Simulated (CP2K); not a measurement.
# NEXAFS of ammonia trimer from linear-response TDDFT

Aim: the absorption lines of gas-phase ammonia trimer (N K edge), atom by atom, and how they depend on functional, basis and the core-level correction.

Main program and level: CP2K 2026.2; linear-response TDDFT with core-valence separation, all-electron GAPW.

**1. Starting point**

Bond lengths: N1–H4 1.021 Å, N1–H5 1.037 Å, N1–H6 1.021 Å, N2–H7 1.021 Å, N2–H8 1.037 Å, N2–H9 1.021 Å, N3–H10 1.037 Å, N3–H11 1.021 Å, N3–H12 1.021 Å. Angles: H4–N1–H5 103.5°, H4–N1–H6 105.1°, H5–N1–H6 103.5°, H7–N2–H8 103.5°, H7–N2–H9 105.1°, H8–N2–H9 103.5°, H10–N3–H11 103.5°, H10–N3–H12 103.5°, H11–N3–H12 105.1°.

**2. Geometry**

The start structure is a rough guess, built from the bonding pattern.

run.inp reads:

```
&GLOBAL
  PROJECT mol
  RUN_TYPE GEO_OPT
  PRINT_LEVEL LOW
  PREFERRED_DIAG_LIBRARY SCALAPACK
&END GLOBAL
&MOTION
  &GEO_OPT
    OPTIMIZER BFGS
    MAX_ITER 160
    MAX_FORCE 1.0E-3
    RMS_FORCE 6.0E-4
    MAX_DR 2.0E-2
    RMS_DR 1.0E-2
  &END GEO_OPT
&END MOTION
&FORCE_EVAL
  &DFT
    BASIS_SET_FILE_NAME BASIS_MOLOPT_UZH
    POTENTIAL_FILE_NAME POTENTIAL_UZH
    CHARGE 0
    &MGRID
      CUTOFF 320
      REL_CUTOFF 40
    &END MGRID
    &SCF
      EPS_SCF 1.0E-6
      MAX_SCF 60
    &END SCF
    &XC
      &XC_FUNCTIONAL PBE
      &END XC_FUNCTIONAL
    &END XC
  &END DFT
  &SUBSYS
    &CELL
      ABC 11 11 11
      PERIODIC XYZ
    &END CELL
    &TOPOLOGY
      &CENTER_COORDINATES
      &END CENTER_COORDINATES
    &END TOPOLOGY
    &COORD
      N     0.646000   -1.540000   -0.549000
      N     1.042600    1.413300    0.076800
      N    -1.688600    0.126700    0.472200
      H     0.807600   -2.332100    0.074000
      H    -0.256400   -1.152100   -0.217600
      H     0.409500   -1.955600   -1.450700
      H     1.780600    1.526100    0.772800
      H     1.110900    0.413400   -0.188000
      H     1.382400    1.902600   -0.751900
      H    -0.854500    0.738700    0.405600
      H    -2.389100    0.617800   -0.084500
      H    -1.991000    0.241200    1.440300
    &END COORD
    &KIND N
      BASIS_SET TZV2P-MOLOPT-PBE-GTH-q5
      POTENTIAL GTH-PBE-q5
    &END KIND
    &KIND H
      BASIS_SET TZV2P-MOLOPT-PBE-GTH-q1
      POTENTIAL GTH-PBE-q1
    &END KIND
  &END SUBSYS
&END FORCE_EVAL
```

Launch:

```
OMP_NUM_THREADS=2 cp2k.psmp -i run.inp -o run.out
```

Numbers of over 12 decimals in the logs are rounded to 6 here.

Output:

```text
 [... set-up and first SCF ...]
    13 DIIS/Diag.  0.61E-06    1.0     0.00000025       -35.2301188898 -2.10E-12
  *** SCF run converged in    13 steps ***
  Electronic density on regular grids:        -24.0000000002       -0.0000000002
  Core density on regular grids:               23.9999999988       -0.0000000012
  Total charge density on r-space grids:       -0.0000000014
  Total charge density g-space grids:          -0.0000000014
  Overlap energy of the core charge distribution:               5.78607e-07
[...]
Total charge density on r-space grids:       -0.0000000006
  Total charge density g-space grids:          -0.0000000006
  Overlap energy of the core charge distribution:               5.63127e-07
  Self energy of the core charge distribution:                -87.199262
  Core Hamiltonian energy:                                     26.558680
  Hartree energy:                                              36.262722
  Exchange-correlation energy:                                -10.855964
  Total energy:                                               -35.233823
 ENERGY| Total FORCE_EVAL ( QS ) energy [hartree]            -35.233823
```

It took 2 min on 2 threads of Arm Neoverse V1, shared host; peak memory 0.76 GiB; 3 min of CPU time.

The optimisation converged. Bond lengths (Å): N–H 1.022 to 1.033.

**3. N K edge, PBEh(45%), aug-cc-pVDZ**

These atoms are excited: N1 (bonded to 3 H, gives 1 H bond, takes 1), N2 (bonded to 3 H, gives 1 H bond, takes 1) and N3 (bonded to 3 H, gives 1 H bond, takes 1).

run.inp reads:

```
&GLOBAL
  PROJECT mol
  RUN_TYPE ENERGY
  PRINT_LEVEL LOW
  PREFERRED_DIAG_LIBRARY SCALAPACK
&END GLOBAL
&FORCE_EVAL
  &DFT
    BASIS_SET_FILE_NAME EMSL_BASIS_SETS
    POTENTIAL_FILE_NAME POTENTIAL
    AUTO_BASIS RI_XAS MEDIUM
    CHARGE 0
    &MGRID
      CUTOFF 300
      REL_CUTOFF 50
      NGRIDS 5
    &END MGRID
    &QS
      METHOD GAPW
    &END QS
    &POISSON
      PERIODIC NONE
      PSOLVER WAVELET
    &END POISSON
    &SCF
      SCF_GUESS ATOMIC
      EPS_SCF 1.0E-07
      MAX_SCF 60
    &END SCF
    &XC
      &XC_FUNCTIONAL
        &HYB_GGA_XC_PBEH
          _BETA 0.45
        &END HYB_GGA_XC_PBEH
      &END XC_FUNCTIONAL
      &HF
        FRACTION 0.45
        &MEMORY
          MAX_MEMORY 4800
        &END MEMORY
      &END HF
    &END XC
    &XAS_TDP
      &DONOR_STATES
        DEFINE_EXCITED BY_INDEX
        ATOM_LIST 1 2 3
        STATE_TYPES 1s 1s 1s
        N_SEARCH 3
        LOCALIZE
      &END DONOR_STATES
      TAMM_DANCOFF T
      N_EXCITED 24
      GRID N 150 200
      &KERNEL
        RI_REGION 3
        &XC_FUNCTIONAL
          &HYB_GGA_XC_PBEH
            _BETA 0.45
          &END HYB_GGA_XC_PBEH
        &END XC_FUNCTIONAL
        &EXACT_EXCHANGE
          FRACTION 0.45
        &END EXACT_EXCHANGE
      &END KERNEL
    &END XAS_TDP
    &LOCALIZE
    &END LOCALIZE
  &END DFT
  &SUBSYS
    &CELL
      ABC 13 13 13
      PERIODIC NONE
    &END CELL
    &TOPOLOGY
      &CENTER_COORDINATES
      &END CENTER_COORDINATES
    &END TOPOLOGY
    &COORD
      N     0.624968   -1.601706   -0.557329
      N     1.087285    1.436449    0.091132
      N    -1.712141    0.165648    0.464736
      H     0.889831   -2.383398    0.047517
      H    -0.300588   -1.273620   -0.240395
      H     0.495944   -2.002504   -1.489877
      H     1.773343    1.630470    0.824706
      H     1.230066    0.452878   -0.191990
      H     1.363322    2.013741   -0.706183
      H    -0.926764    0.835946    0.434875
      H    -2.464348    0.562795   -0.104113
      H    -2.060918    0.163300    1.426922
    &END COORD
    &KIND N
      BASIS_SET aug-cc-pVDZ
      POTENTIAL ALL
    &END KIND
    &KIND H
      BASIS_SET aug-cc-pVDZ
      POTENTIAL ALL
    &END KIND
  &END SUBSYS
&END FORCE_EVAL
```

Output:

```text
[banner, memory and clock lines left out]
 [... set-up lines ...]
 [... banner ...]
 TOTAL NUMBERS AND MAXIMUM NUMBERS
  Total number of            - Atomic kinds:                                   2
                             - Atoms:                                         12
                             - Shell sets:                                    69
                             - Shells:                                        72
                             - Primitive Cartesian functions:                114
                             - Cartesian basis functions:                    156
                             - Spherical basis functions:                    150
  Maximum angular momentum of the orbital basis functions:                     2
 SCF PARAMETERS         Density guess:                                    ATOMIC
                        max_scf:                                              60
                        max_scf_history:                                       0
                        max_diis:                                              4
                        eps_scf:                                        1.00E-07
                        eps_scf_history:                                0.00E+00
                        eps_diis:                                       1.00E-01
                        eps_eigval:                                     1.00E-05
                        level_shift [a.u.]:                             0.000000
                        Mixing method:                           DIRECT_P_MIXING
                        No outer SCF
 Extrapolation method: initial_guess
 Number of electrons:                                                         30
 Number of occupied orbitals:                                                 15
 Number of molecular orbitals:                                                15
 Number of orbital functions:                                                150
 Number of independent orbital functions:                                    150
 SCF WAVEFUNCTION OPTIMIZATION
  Step     Update method      Time    Convergence         Total energy    Change
     1 P_Mix/Diag. 0.40E+00    8.5     0.37906504      -169.5876318236 -1.70E+02
     2 P_Mix/Diag. 0.40E+00    3.1     0.21618507      -169.4545598788  1.33E-01
     3 P_Mix/Diag. 0.40E+00    3.0     0.12863453      -169.4406393894  1.39E-02
     4 P_Mix/Diag. 0.40E+00    3.1     0.07776384      -169.4604004500 -1.98E-02
     5 DIIS/Diag.  0.41E-02    3.1     0.04960939      -169.4826896273 -2.23E-02
     6 DIIS/Diag.  0.11E-02    3.0     0.00064916      -169.5314362723 -4.87E-02
     7 DIIS/Diag.  0.20E-02    3.1     0.00159203      -169.5314283549  7.92E-06
     8 DIIS/Diag.  0.93E-04    3.0     0.00004108      -169.5314402159 -1.19E-05
     9 DIIS/Diag.  0.42E-04    3.1     0.00003624      -169.5314402267 -1.08E-08
    10 DIIS/Diag.  0.54E-05    3.0     0.00000574      -169.5314402334 -6.71E-09
    11 DIIS/Diag.  0.22E-05    3.0     0.00000167      -169.5314402335 -1.51E-10
    12 DIIS/Diag.  0.23E-05    3.0     0.00000096      -169.5314402336 -1.23E-11
    13 DIIS/Diag.  0.13E-05    3.2     0.00000040      -169.5314402336 -1.99E-12
    14 DIIS/Diag.  0.67E-07    3.1     0.00000004      -169.5314402336 -7.67E-13
  *** SCF run converged in    14 steps ***
  Electronic density on regular grids:        -24.2914257009        5.7085742991
  Core density on regular grids:               30.0000000000       -0.0000000000
  Hard and soft densities (Lebedev):         -124.8636961743     -119.1551218018
  Total Rho_soft + Rho1_hard - Rho1_soft      -30.0000000734
  Total charge density (r-space):              -0.0000000734
  Total Rho_soft + Rho0_soft (g-space):        -0.0000001257
  Overlap energy of the core charge distribution:               1.13781e-06
  Self energy of the core charge distribution:               -156.092996
  Core Hamiltonian energy:                                    -17.593254
  Hartree energy:                                              54.104725
  Exchange-correlation energy:                                 -6.504495
  Hartree-Fock Exchange energy:                               -10.328700
  GAPW| Exc from hard and soft atomic rho1:                    -7.034846
  GAPW| local Eh = 1 center integrals:                        -26.081876
  Total energy:                                              -169.531440
  !===========================================================================!
  !                              XAS TDP                                      !
  !    Starting TDDFPT driven X-rays absorption spectroscopy calculations     !
  !===========================================================================!
  # Create and initialize the XAS_TDP environment
 LOCALIZE| The spread relative to a set of orbitals is computed
 LOCALIZE| Orbitals to be localized: Those with index between          1 and        3
 LOCALIZE| Spread defined by the Berry phase operator
 LOCALIZE| Optimal unitary transformation generated by Jacobi algorithm
  XAS_TDP| Reference calculation: Restricted Closed-Shell Kohn-Sham
  XAS_TDP| Tamm-Dancoff Approximation (TDA): On
  XAS_TDP| Transition Dipole Representation: VELOCITY
  XAS_TDP| EPS_PGF_XAS: 1.0E-05 (= EPS_PGF_ORB)
  XAS_TDP| EPS_FILTER: 1.0E-10
  XAS_TDP| Radial Grid(s) Info: Kind,  na,  nr
                                   N, 150, 200
  XAS_TDP| RI Region's Radius:  3.00 Ang
  XAS_TDP| XC Kernel Functional(s) used for the kernel:
 [... set-up lines ...]
  XAS_TDP| Exact Exchange Kernel: Yes
  EXACT_EXCHANGE| Scale: 0.450
  EXACT_EXCHANGE| Potential : Coulomb
  EXACT_EXCHANGE| EPS_SCREENING: 1.0E-08
  XAS_TDP| Overlap matrix occupation:  1.00
  # Localizing core orbitals for better identification
    Spread Functional     sum_in -w_i ln(|z_in|^2)    sum_in w_i(1-|z_in|^2)
                          sum_in w_i(1-|z_in|^2)/n
    Initial Spread (Berry) :                 0.2128444690        0.2126799167
                                             0.0708933056
    Localization by iterative Jacobi rotation
    Localization  for spin   1 converged in      2 iterations
    Spread Functional     sum_in -w_i ln(|z_in|^2)    sum_in w_i(1-|z_in|^2)
                          sum_in w_i(1-|z_in|^2)/n
    Total Spread (Berry) :                   0.2126242211        0.2124600092
                                             0.0708200031
  # Diagonalize localized MOs wrt the KS matrix in the subspace of each excited
    atom for better donor state identification.
  # Assign the relevant subset of the    3  lowest energy MOs to excited atoms
                    Associated    Associated        Distance to   MO spread (Ang^2)
  Spin  MO index    atom index     atom kind    MO center (Ang)   -w_i ln(|z_ij|^2)
     1         1             2             N          1.432E-04           1.985E-02
     1         2             3             N          1.420E-04           1.985E-02
     1         3             1             N          1.420E-04           1.985E-02
  # Integrating the xc kernel on the atomic grids ...
      Excited atom, natoms in RI_REGION:
                 1                    5
                 2                    5
                 3                    5
  # Computing the RI 3-center Coulomb integrals ...
  # Computing the RI 3-center Exchange integrals for batch    1(/   2) of 2 atoms of kind: N
  # Start of calculations for donor state of type 1s for atom   2 of kind N
    The following localized MO(s) have been associated with the donor state(s)
    based on the overlap with the components of a minimal STO basis:
                                             Spin   MO index     overlap(sum)
                                                1          1          0.99708
    The next best overlap for spin 1 is 0.00000 for MO with index    1
    Mulliken population analysis retricted to the associated MO(s) yields:
                                                  Spin  MO index     charge
                                                     1         1      0.997
    Calculations done:
    First singlet XAS excitation energy (eV):                397.049293
  # Start of calculations for donor state of type 1s for atom   3 of kind N
    The following localized MO(s) have been associated with the donor state(s)
    based on the overlap with the components of a minimal STO basis:
                                             Spin   MO index     overlap(sum)
                                                1          2          0.99706
    The next best overlap for spin 1 is 0.00000 for MO with index    1
    Mulliken population analysis retricted to the associated MO(s) yields:
                                                  Spin  MO index     charge
                                                     1         2      0.997
    Calculations done:
    First singlet XAS excitation energy (eV):                397.023576
  # Computing the RI 3-center Exchange integrals for batch    2(/   2) of 1 atoms of kind: N
  # Start of calculations for donor state of type 1s for atom   1 of kind N
    The following localized MO(s) have been associated with the donor state(s)
    based on the overlap with the components of a minimal STO basis:
                                             Spin   MO index     overlap(sum)
                                                1          3          0.99706
    The next best overlap for spin 1 is 0.00000 for MO with index    1
    Mulliken population analysis retricted to the associated MO(s) yields:
                                                  Spin  MO index     charge
                                                     1         3      0.997
    Calculations done:
    First singlet XAS excitation energy (eV):                397.012591
  !===========================================================================!
  !     End of TDDFPT driven X-rays absorption spectroscopy calculations      !
  !===========================================================================!
 ENERGY| Total FORCE_EVAL ( QS ) energy [hartree]           -169.531440
```

Elapsed: 67 s, on 2 threads; peak memory 1.4 GiB.

150 basis functions. The leading line of an atom is its first one with 35 % of the strongest within 2.5 eV of its lowest line over the strength cut. The first lines with a strength over 0.0015, states within 0.01 eV together:

```tsv
atom	energy (eV)	states	strength, one atom
N1 (bonded to 3 H, gives 1 H bond, takes 1)	397.01	1	0.0071
	398.11	1	0.0225
	398.38	1	0.0057
	398.63	1	0.0067
	399.35	1	0.0033
	399.46	1	0.0028
	399.70	1	0.0018
N2 (bonded to 3 H, gives 1 H bond, takes 1)	397.05	1	0.0072
	398.15	1	0.0227
	398.44	1	0.0057
	398.69	1	0.0071
	399.41	1	0.0033
	399.51	1	0.0028
	399.75	1	0.0020
N3 (bonded to 3 H, gives 1 H bond, takes 1)	397.02	1	0.0072
	398.12	1	0.0226
	398.40	1	0.0056
	398.64	1	0.0067
	399.37	1	0.0034
	399.48	1	0.0027
	399.73	1	0.0018
```

On this uncorrected scale the thresholds (GW2X ionisation energy less its shift, from the run below) lie at N1 399.5, N2 399.5 and N3 399.5 eV; lines above them are discretised continuum.

Broadened with Gaussians of full width 0.5 eV, alike atoms added (oscillator strength per eV; rows of zeros left out):

```tsv
E (eV)	sum	N1	N2	N3
396.50	0.002	0.001	0.000	0.001
396.75	0.017	0.006	0.005	0.006
397.00	0.040	0.013	0.013	0.013
397.25	0.023	0.007	0.009	0.008
397.50	0.005	0.002	0.002	0.002
397.75	0.026	0.010	0.007	0.009
398.00	0.111	0.039	0.034	0.038
398.25	0.139	0.046	0.047	0.046
398.50	0.087	0.027	0.031	0.028
398.75	0.045	0.013	0.017	0.015
399.00	0.016	0.005	0.006	0.005
399.25	0.026	0.009	0.008	0.009
399.50	0.037	0.012	0.013	0.012
399.75	0.022	0.006	0.008	0.007
400.00	0.007	0.002	0.003	0.002
400.25	0.019	0.007	0.006	0.006
400.50	0.106	0.035	0.036	0.035
400.75	0.204	0.067	0.070	0.067
401.00	0.157	0.053	0.051	0.053
401.25	0.072	0.024	0.024	0.024
401.50	0.068	0.024	0.021	0.023
401.75	0.081	0.026	0.027	0.027
402.00	0.049	0.015	0.017	0.016
402.25	0.032	0.011	0.010	0.011
402.50	0.033	0.012	0.010	0.011
402.75	0.025	0.009	0.008	0.008
403.00	0.028	0.010	0.009	0.009
403.25	0.021	0.006	0.008	0.007
403.50	0.007	0.002	0.003	0.002
```

[end of part 1 of 2]

[Banner, clock and machine lines of the logs are left out without a mark of their own.]

[Logs are printed without paths, hosts, clocks, repeated set-up lines and the standing remarks that a program may print on its own settings, such as how far it seeks lower states.]

[Hosts, paths, dates, database ids (printed as entryN), source tags and the programs' standing remarks are cut or masked in the printed files.]
